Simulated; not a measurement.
# Simulated STM of Au(100)-(3x1)-C, top site, part 3 of 4

Aim: Tersoff-Hamann images and vacuum spectra of Au(100)-(3x1)-C, top site.

Plane-wave DFT, PBE-D3(BJ), built-in PAW (the session's first sound run).

So far, work function, upper face (eV): step 2 (relaxation) 5.78.

### Step 3. Images and spectra (continued)

Level of this step: plane-wave DFT, PBE-D3(BJ), built-in PAW; Tersoff-Hamann images.

Band density in the ca plane at fractional y = 0.000, with atoms of Au and C within 0.2 Å of it.

Ten steps, logarithmic in the rise over the least value, from '0' (0.00 Å⁻³) to '9' (0.19 Å⁻³), each cell a mean:
```
22222456654222234567864799853100000000000000
22222344443222233455544677642100000000000000
22222222222222233344333455431000000000000000
33222122222222222222223333211000000000000000
33222222222222222222222221100000000000000000
22222244443222221245433211000000000000000000
22222355653222111456543210000000000000000000
12212356653222112567544210000000000000000000
22222355553221112466543210000000000000000000
22222234432222111345443210000000000000000000
22222122221122111233332210000000000000000000
23222112221122111223332110000000000000000000
22222223322222111234333210000000000000000000
22222245543221111455443210000000000000000000
12222356653221112466544210000000000000000000
12212356653222111467543210000000000000000000
22222345543222211356543210000000000000000000
22222233332222221223332211000000000000000000
33222222222222222222222222110000000000000000
33222222222222222333333344321000000000000000
22222233332222233344434566542100000000000000
22222355553222233566754788753100000000000000
22222456654222234578974899863100000000000000
```
Columns run along c (16.0 Å, from fractional 0.31 to 0.94 of the cell), rows up along a (8.7 Å). Atoms in or near the plane, at fractional coordinates: Au at (0.42, 0.00), Au at (0.42, 0.33), Au at (0.42, 0.67), Au at (0.59, 0.00), Au at (0.58, 0.34), Au at (0.58, 0.66), C at (0.66, 0.00).

Band density in the ca plane at fractional y = 0.000, with atoms of Au and C within 0.2 Å of it.

Values in Å⁻³, 12 rows by 16 columns, each cell a mean:
```
0.01 0.01 0.07 0.05 0.01 0.01 0.05 0.09 0.10 0.17 0.01 0.00 0.00 0.00 0.00 0.00
0.01 0.01 0.01 0.01 0.01 0.01 0.02 0.02 0.02 0.02 0.00 0.00 0.00 0.00 0.00 0.00
0.01 0.01 0.02 0.02 0.01 0.01 0.01 0.02 0.01 0.00 0.00 0.00 0.00 0.00 0.00 0.00
0.01 0.01 0.07 0.06 0.01 0.00 0.06 0.08 0.01 0.00 0.00 0.00 0.00 0.00 0.00 0.00
0.01 0.01 0.06 0.05 0.01 0.01 0.05 0.06 0.01 0.00 0.00 0.00 0.00 0.00 0.00 0.00
0.01 0.01 0.01 0.01 0.01 0.01 0.02 0.02 0.01 0.00 0.00 0.00 0.00 0.00 0.00 0.00
0.01 0.01 0.02 0.02 0.01 0.01 0.02 0.03 0.01 0.00 0.00 0.00 0.00 0.00 0.00 0.00
0.01 0.01 0.08 0.05 0.01 0.01 0.06 0.07 0.02 0.00 0.00 0.00 0.00 0.00 0.00 0.00
0.01 0.01 0.06 0.05 0.01 0.01 0.04 0.06 0.01 0.00 0.00 0.00 0.00 0.00 0.00 0.00
0.01 0.01 0.01 0.01 0.01 0.01 0.01 0.02 0.01 0.01 0.00 0.00 0.00 0.00 0.00 0.00
0.01 0.01 0.02 0.02 0.01 0.01 0.03 0.03 0.04 0.04 0.01 0.00 0.00 0.00 0.00 0.00
0.01 0.01 0.08 0.06 0.01 0.01 0.05 0.14 0.13 0.24 0.02 0.00 0.00 0.00 0.00 0.00
```
Columns run along c (16.0 Å, from fractional 0.31 to 0.94 of the cell), rows up along a (8.7 Å). Atoms in or near the plane, at fractional coordinates: Au at (0.42, 0.00), Au at (0.42, 0.33), Au at (0.42, 0.67), Au at (0.59, 0.00), Au at (0.58, 0.34), Au at (0.58, 0.66), C at (0.66, 0.00).

By hand: a state at energy E under a flat barrier decays with κ = 0.512 √(barrier in eV) Å⁻¹. For the window at +0.05 V the mean barrier is 5.80 − (+0.03) = 5.77 eV, so κ = 1.23 Å⁻¹ for states at the zone centre; the fit gives 1.38 Å⁻¹. It is larger, as for states with momentum along the surface, which decay faster.

Over the biases and setpoints the corrugation runs from 0.80 to 1.6 Å.

### Step 4. Another functional: hamiltonian.xc = "rpbe"

This step: plane-wave DFT, RPBE, built-in PAW; Tersoff-Hamann images, but for the change named below.

The geometry is kept and the functional is RPBE; other changes against the main runs: but for the change named below files and no dispersion term, which doesn't act on the electrons.

File input.yaml:

```yaml
crystal:
  lattice:
    - [8.6549870017, 0.0, 0.0]
    - [0.0, 2.8849956672, 0.0]
    - [0.0, 0.0, 25.2819842738]
  atoms:
    - { symbol: Au, position: [0.16666667, 0.5, 0.3362077876] }
    - { symbol: Au, position: [0.5, 0.5, 0.3362077876] }
    - { symbol: Au, position: [0.83333333, 0.5, 0.3362077876] }
    - { symbol: Au, position: [0.0, 0.0, 0.4168976567] }
    - { symbol: Au, position: [0.33333333, 0.0, 0.4168976567] }
    - { symbol: Au, position: [0.66666667, 0.0, 0.4168976567] }
    - { symbol: Au, position: [0.163876293, 0.5, 0.499688714] }
    - { symbol: Au, position: [0.5, 0.5, 0.498633638] }
    - { symbol: Au, position: [0.836123707, 0.5, 0.499688714] }
    - { symbol: Au, position: [0.0, 0.0, 0.5864856065] }
    - { symbol: Au, position: [0.33640219, 0.0, 0.5812869588] }
    - { symbol: Au, position: [0.66359781, 0.0, 0.5812869588] }
    - { symbol: C, position: [0.0, 0.0, 0.66075911] }
kpoints:
  mp_grid: { grid: [8, 20, 1] }
hamiltonian:
  xc: rpbe
scf:
  occupations: { method: fermi_dirac, width: 0.05 }
  convergence: { dr2_threshold: 1.0e-09 }
  n_extra_bands: 26
efield:
  axis: 3
  dipole_correction: true
  ramp_position: 0.97
  ramp_width: 0.06
output:
  band_densities: [{ e_range: [-0.4, 0] }, { e_range: [0, 0.4] }]
  write_potential: true
  write_density: true
  volumetric_format: npy
```

The run is started by

```console
$ dft run input.yaml --threads 4 --pin off --max-ram 12288MiB --backend cpu --events-out ev --progress --plain --runs-dir out
```

Numbers of over 12 decimals in the logs are rounded to 6 here.

What it wrote:

```text
[...]
Crystal: 13 atoms, lattice volume = 631.281 Å³
Basis set: ecut = 420 eV, 12321 PW (Γ)
Bands: 142, of which v1, the nominal top of the filled ones, is band 116 counted from 1 (115 counted from 0)
Symmetry: 4 space group operations
[...]
k-points: 55 of 160
[...]
SCF iter   1: F=—  HF=-158206.718718 eV  |F-HF|=—  |Δ(HF+E_count)|=         —  Δρ=4.03e-3  dr2=9.10e-1  ethr=1.77e-3  p=-0.158 e·Å  D=-4.52e-2 V/Å  ΔV_dip=1.14 eV  dr2_dipole=4.50e-1  V_vac-E_F(+/−)=5.75/4.61 eV  ⟨swp⟩=7.7  Hψ=33368  notcnv=0  defer=504
[...]
SCF iter  11: F=-158206.701978 eV  HF=-158206.701978 eV  |F-HF|=9.31e-10  |Δ(HF+E_count)|=   1.57e-9  Δρ=2.27e-7  dr2=4.16e-10  ethr=1.00e-12  p=-0.100 e·Å  D=-2.86e-2 V/Å  ΔV_dip=0.72 eV  dr2_dipole=2.32e-13  V_vac-E_F(+/−)=5.66/4.93 eV  ⟨swp⟩=18.6  Hψ=36005  notcnv=0
SCF 1 converged in 11 iterations: F = -158206.701978 eV  dr2 = 4.16e-10
[...]
SCF converged after 11 iterations
Free energy (F): -158206.701978 eV
[...]
Internal energy: -158206.659083 eV  (E = F + TS)
E sigma→0 (E₀):  -158206.680530 eV
Entropy (-TS):   -0.042895 eV (-3.300 meV/atom)
Fermi energy:    3.302518 eV
Dipole field:    D = -0.028566 V/Å  (p = -0.099657 e·Å, saw-weighted, corrected)
Work function:   Φ+ = 5.6557 eV   Φ− = 4.9335 eV
[...]
--- Band table (eV; the first three rows and the last of 55) ---
  k-point 0: bands = [... 112 lower, 1.4263, 1.4511, 1.4908, 1.5377, 2.0821, 2.5219, 2.8581, 3.9310, ... 22 higher]
  k-point 1: bands = [... 112 lower, 1.4125, 1.4290, 1.4848, 1.5180, 2.1778, 2.6203, 2.9660, 3.9566, ... 22 higher]
  k-point 2: bands = [... 112 lower, 1.3603, 1.4711, 1.4836, 1.5562, 2.4076, 2.8578, 3.2412, 4.0306, ... 22 higher]
  k-point 54: bands = [... 112 lower, 3.7137, 3.7907, 3.9576, 3.9819, 4.5035, 4.6417, 4.6440, 4.9709, ... 22 higher]
--- Band densities, each state counted as filled ---
  window                                       electrons  max residual (eV)  cut levels
  e_range: [-0.4, 0]                            2.025000             3.3e-6           0
  e_range: [0, 0.4]                             2.000000             4.8e-5           0
```

It took 3.2 min on 4 threads of Arm Neoverse V2, shared host; peak memory 5.2 GiB.

This step gave:

- energy at zero smearing: -158206.6805 eV
- work function, upper face: 5.656 eV
- work function, lower face: 4.933 eV
- dipole along the normal: -0.09966 e·Å
- decay constant at -0.4 V: 1.382 Å⁻¹
- decay constant at +0.4 V: 1.386 Å⁻¹
- step between the vacuum levels: 0.7222 eV

Tip height over the top atom over a1 and a2. Constant current at the density 1.224e-05 e/Å^3, sample bias -0.4 V.

Values in Å, 12 rows by 16 columns, each cell a mean:
```
3.40 3.33 3.18 2.92 2.57 2.17 1.92 1.84 1.83 1.87 2.01 2.35 2.74 3.06 3.26 3.37
3.40 3.33 3.18 2.92 2.56 2.17 1.92 1.84 1.83 1.86 2.01 2.34 2.74 3.05 3.26 3.37
3.39 3.33 3.17 2.92 2.56 2.16 1.91 1.83 1.82 1.85 2.00 2.34 2.74 3.05 3.26 3.37
3.39 3.32 3.17 2.91 2.55 2.15 1.90 1.82 1.81 1.84 1.99 2.33 2.73 3.05 3.25 3.36
3.39 3.32 3.17 2.91 2.55 2.15 1.89 1.81 1.80 1.84 1.98 2.33 2.73 3.04 3.25 3.36
3.38 3.32 3.16 2.91 2.55 2.14 1.89 1.81 1.80 1.83 1.98 2.32 2.73 3.04 3.25 3.36
3.38 3.32 3.17 2.91 2.55 2.14 1.89 1.81 1.80 1.83 1.98 2.32 2.73 3.04 3.25 3.36
3.39 3.32 3.17 2.91 2.55 2.15 1.90 1.82 1.80 1.84 1.99 2.33 2.73 3.04 3.25 3.36
3.39 3.33 3.17 2.92 2.56 2.16 1.90 1.82 1.81 1.85 2.00 2.34 2.74 3.05 3.26 3.37
3.39 3.33 3.17 2.92 2.56 2.16 1.91 1.83 1.82 1.86 2.00 2.34 2.74 3.05 3.26 3.37
3.40 3.33 3.18 2.92 2.56 2.17 1.92 1.84 1.83 1.86 2.01 2.35 2.74 3.05 3.26 3.37
3.40 3.33 3.18 2.92 2.57 2.17 1.92 1.84 1.83 1.87 2.01 2.35 2.74 3.06 3.26 3.37
```
Columns: a1 from 0 to 0.967; rows upwards: a2 from 0 to 0.95.

Tip height over the top atom over a1 and a2. Constant current at the density 1.119e-05 e/Å^3, sample bias +0.4 V.

Ten even steps from '0' (1.77 Å) to '9' (3.40 Å):
```
999998765431000000013456789999
999998765421000000012456789999
999988765421000000012456788999
999988765421000000012456788999
999988765421000000012456788999
999988765421000000012456788999
999988765321000000012356788999
999887765321000000012356778899
999887765321000000012356778899
999887765321000000012356778899
999887765321000000012356778899
999887765321000000012356778899
999988765321000000012356788999
999988765421000000012456788999
999988765421000000012456788999
999988765421000000012456788999
999988765421000000012456788999
999998765421000000012456789999
999998765431000000013456789999
999998765431000000013456789999
```
Columns: a1 from 0 to 0.967; rows upwards: a2 from 0 to 0.95.

The work function comes to 5.66 eV, -0.14 eV from the first level.

### Step 5. Another functional: hamiltonian.xc = "r2scan"

This step: plane-wave DFT, r2SCAN, built-in PAW; Tersoff-Hamann images, but for the change named below.

The geometry is kept and the functional is r2SCAN; other changes against the main runs: but for the change named below files, cutoff 420 → 500 and no dispersion term, which doesn't act on the electrons.

Changes to input.yaml since step 4:

```diff
@@ -22,3 +22,3 @@
 hamiltonian:
-  xc: rpbe
+  xc: r2scan
 scf:
```

What it wrote:

```text
[...]
Crystal: 13 atoms, lattice volume = 631.281 Å³
Basis set: ecut = 500 eV, 16053 PW (Γ), exchange–correlation on 256×96×768 points (64 copies of the dense FFT grid, shifted against one another)
Bands: 142, of which v1, the nominal top of the filled ones, is band 116 counted from 1 (115 counted from 0)
Symmetry: 4 space group operations
[...]
k-points: 55 of 160
[...]
SCF iter   1: F=—  HF=-158205.260810 eV  |F-HF|=—  |Δ(HF+E_count)|=         —  Δρ=1.07e-2  dr2=2.88e0  dr2_τ=8.33e-2  ethr=1.77e-3  p=-0.158 e·Å  D=-4.52e-2 V/Å  ΔV_dip=1.14 eV  dr2_dipole=1.02e0  V_vac-E_F(+/−)=6.02/4.88 eV  ⟨swp⟩=7.5  Hψ=32821  notcnv=0  defer=511
[...]
SCF iter  15: F=-158205.152098 eV  HF=-158205.152098 eV  |F-HF|=4.37e-10  |Δ(HF+E_count)|=  1.16e-10  Δρ=4.11e-8  dr2=9.49e-11  dr2_τ=1.41e-12  ethr=1.00e-12  p=-0.100 e·Å  D=-2.85e-2 V/Å  ΔV_dip=0.72 eV  dr2_dipole=2.99e-11  V_vac-E_F(+/−)=5.85/5.13 eV  ⟨swp⟩=5.5  Hψ=19101  notcnv=0
SCF 1 converged in 15 iterations: F = -158205.152098 eV  dr2 = 9.49e-11
[...]
SCF converged after 15 iterations
an eigenvalue changed by more than its tolerance at an iteration that met the thresholds in force, so the SCF went on 2 times, its first undamped step at iteration 13: the last check found none over its tolerance
Free energy (F): -158205.152098 eV
[...]
Internal energy: -158205.112430 eV  (E = F + TS)
E sigma→0 (E₀):  -158205.132264 eV
Entropy (-TS):   -0.039668 eV (-3.051 meV/atom)
Fermi energy:    3.079820 eV
Dipole field:    D = -0.028528 V/Å  (p = -0.099527 e·Å, saw-weighted, corrected)
Work function:   Φ+ = 5.8525 eV   Φ− = 5.1312 eV
[...]
--- Band table (eV; the first three rows and the last of 55) ---
  k-point 0: bands = [... 112 lower, 1.0135, 1.0291, 1.0883, 1.1343, 1.7817, 2.2650, 2.6302, 3.7818, ... 22 higher]
  k-point 1: bands = [... 112 lower, 0.9930, 1.0198, 1.0861, 1.1139, 1.8787, 2.3642, 2.7385, 3.8084, ... 22 higher]
  k-point 2: bands = [... 112 lower, 0.9433, 1.0818, 1.1054, 1.1573, 2.1157, 2.6077, 3.0183, 3.8848, ... 22 higher]
  k-point 54: bands = [... 112 lower, 3.4996, 3.5853, 3.7503, 3.8087, 4.3748, 4.5138, 4.5234, 4.8506, ... 22 higher]
--- Band densities, each state counted as filled ---
  window                                       electrons  max residual (eV)  cut levels
  e_range: [-0.4, 0]                            1.937500             7.8e-7           0
  e_range: [0, 0.4]                             1.925000             8.1e-6           0
```

It took 8.1 min on 4 threads; peak memory 7.4 GiB; 32 min of CPU time.

Numbers from this step:

| Property | Result |
| --- | --- |
| energy at zero smearing | -158205.1323 eV |
| work function, upper face | 5.852 eV |
| work function, lower face | 5.131 eV |
| dipole along the normal | -0.09953 e·Å |
| decay constant at -0.4 V | 1.431 Å⁻¹ |
| decay constant at +0.4 V | 1.432 Å⁻¹ |
| step between the vacuum levels | 0.7212 eV |

Tip height over the top atom over a1 and a2. Constant current at the density 8.498e-06 e/Å^3, sample bias -0.4 V.

Ten even steps from '_' (1.84 Å) to '@' (3.39 Å):
```
@@@@@@%%##++--::____________..--++**%%@@@@@@
@@@@@@%%##++--::____________..--++**%%@@@@@@
@@@@@@%%##++--::____________..--++**%%@@@@@@
@@@@@@%%##++--::____________..--++**%%@@@@@@
@@@@@@%%##++--::____________..--++**%%@@@@@@
@@@@@@%%##++--::____________..--++**%%@@@@@@
@@@@@@%%##++--::____________..--++**%%@@@@@@
@@@@@@%%##++--..____________..--++**%%@@@@@@
@@@@@@%%##++--..____________..--++**%%@@@@@@
@@@@@@%%##++--..____________..--++**%%@@@@@@
@@@@@@%%##++--..____________..--++**%%@@@@@@
@@@@@@%%##++--..____________..--++**%%@@@@@@
@@@@@@%%##++--..____________..--++**%%@@@@@@
@@@@@@%%##++--..____________..--++**%%@@@@@@
@@@@@@%%##++--..____________..--++**%%@@@@@@
@@@@@@%%##++--..____________..--++**%%@@@@@@
@@@@@@%%##++--::____________..--++**%%@@@@@@
@@@@@@%%##++--::____________..--++**%%@@@@@@
@@@@@@%%##++--::____________..--++**%%@@@@@@
@@@@@@%%##++--::____________..--++**%%@@@@@@
@@@@@@%%##++--::____________..--++**%%@@@@@@
@@@@@@%%##++--::____________..--++**%%@@@@@@
@@@@@@%%##++--::____________..--++**%%@@@@@@
@@@@@@%%##++--::____________..--++**%%@@@@@@
```
Columns: a1 from 0 to 0.984; rows upwards: a2 from 0 to 0.958.

Tip height over the top atom over a1 and a2. Constant current at the density 7.922e-06 e/Å^3, sample bias +0.4 V.

Ten even steps from '0' (1.74 Å) to '9' (3.40 Å):
```
9998865310000124678999
9998865310000124678999
9998865310000124678999
9998765310000124678999
9998765310000124678999
9998765310000124678999
9998765310000124678899
9998764310000024578899
9998764310000024578899
9988764210000024578899
9988764210000024578899
9988764210000024578899
9988764210000024578899
9988764210000024578899
9998764310000024578899
9998764310000024578899
9998765310000124678899
9998765310000124678999
9998765310000124678999
9998765310000124678999
9998865310000124678999
9998865310000124678999
9998865310000124678999
9998865310000124678999
```
Columns: a1 from 0 to 0.984; rows upwards: a2 from 0 to 0.958.

The work function comes to 5.85 eV, +0.05 eV from the first level.

### Step 6. A changed input

This step: plane-wave DFT, PBE-D3(BJ), built-in PAW; Tersoff-Hamann images.

A run with a changed input: it repeats the earlier run that gave the images with kpoints.mp_grid.grid from [8, 20, 1] to [2, 5, 1]; its output block differs too.

Changes to input.yaml since step 5:

```diff
@@ -20,5 +20,6 @@
 kpoints:
-  mp_grid: { grid: [8, 20, 1] }
+  mp_grid: { grid: [2, 5, 1] }
 hamiltonian:
-  xc: r2scan
+  xc: pbe
+  dispersion: d3bj
 scf:
```

What it wrote:

```text
[...]
Crystal: 13 atoms, lattice volume = 631.281 Å³
Basis set: ecut = 420 eV, 12321 PW (Γ)
Bands: 142, of which v1, the nominal top of the filled ones, is band 116 counted from 1 (115 counted from 0)
Symmetry: 4 space group operations
[...]
k-points: 6 of 10
[...]
SCF iter   1: F=—  HF=-158041.040554 eV  |F-HF|=—  |Δ(HF+E_count)|=         —  Δρ=3.70e-3  dr2=5.10e-1  ethr=1.77e-3  p=-0.158 e·Å  D=-4.52e-2 V/Å  ΔV_dip=1.14 eV  dr2_dipole=1.97e-1  V_vac-E_F(+/−)=5.86/4.72 eV  ⟨swp⟩=7.8  Hψ=3636  notcnv=0  defer=62
[...]
SCF iter  14: F=-158041.019027 eV  HF=-158041.019027 eV  |F-HF|=2.91e-10  |Δ(HF+E_count)|=   2.10e-9  Δρ=1.99e-7  dr2=3.44e-10  ethr=1.00e-12  p=-0.099 e·Å  D=-2.84e-2 V/Å  ΔV_dip=0.72 eV  dr2_dipole=3.95e-11  V_vac-E_F(+/−)=5.82/5.10 eV  ⟨swp⟩=17.3  Hψ=3797  notcnv=0
SCF 1 converged in 14 iterations: F = -158041.019027 eV  dr2 = 3.44e-10
[...]
SCF converged after 14 iterations
Free energy (F): -158041.019027 eV
[...]
Internal energy: -158040.977568 eV  (E = F + TS)
E sigma→0 (E₀):  -158040.998298 eV
Entropy (-TS):   -0.041459 eV (-3.189 meV/atom)
Fermi energy:    3.146289 eV
Dipole field:    D = -0.028411 V/Å  (p = -0.099116 e·Å, saw-weighted, corrected)
Work function:   Φ+ = 5.8186 eV   Φ− = 5.1003 eV
[...]
--- Band table (eV; the first three rows and the last of 6) ---
  k-point 0: bands = [... 112 lower, 1.3042, 1.3394, 1.3551, 1.4255, 1.9734, 2.3654, 2.6784, 3.8175, ... 22 higher]
  k-point 1: bands = [... 112 lower, 1.3910, 1.4645, 1.8283, 1.8361, 2.9092, 3.3163, 3.8439, 4.1846, ... 22 higher]
  k-point 2: bands = [... 112 lower, 2.3003, 2.8030, 3.1327, 3.6005, 3.7187, 4.4447, 4.6940, 5.1329, ... 22 higher]
  k-point 5: bands = [... 112 lower, 2.4572, 2.9662, 3.5130, 3.6873, 4.3046, 4.8888, 5.1254, 5.3282, ... 22 higher]
--- Band densities, each state counted as filled ---
  window                                       electrons  max residual (eV)  cut levels
  e_range: [-0.4, 0]                            2.600000             2.4e-6           0
  e_range: [0, 0.4]                             1.000000             1.2e-5           0
```

Wall time 21 s (4 threads); peak memory 2 GiB.

| quantity | this run | earlier run | difference |
| --- | --- | --- | --- |
| work function, upper face (eV) | 5.819 | 5.798 | 0.021 |
| work function, lower face (eV) | 5.100 | 5.119 | -0.018 |
| dipole along the normal (e·Å) | -0.09912 | -0.09372 | -0.0054 |
| decay constant at -0.4 V (Å⁻¹) | 1.401 | 1.399 | 0.0020 |
| decay constant at +0.4 V (Å⁻¹) | 1.525 | 1.402 | 0.12 |

What moves beyond 0.01 in its unit (for the dipole 0.5 % and 5e-5 e·Å): decay constant at +0.4 V (+0.123 Å⁻¹), dipole along the normal (-0.0054 e·Å), work function, upper face (+0.0208 eV) and work function, lower face (-0.0183 eV).

The change shows in the results, which are not taken further.

(Continued in part 4 of 4.)

[Logs are printed without paths, hosts, clocks, repeated set-up lines and the standing remarks that a program may print on its own settings, such as how far it seeks lower states.]

[Hosts, paths, dates, database ids (printed as entryN), source tags and the programs' standing remarks are cut or masked in the printed files.]
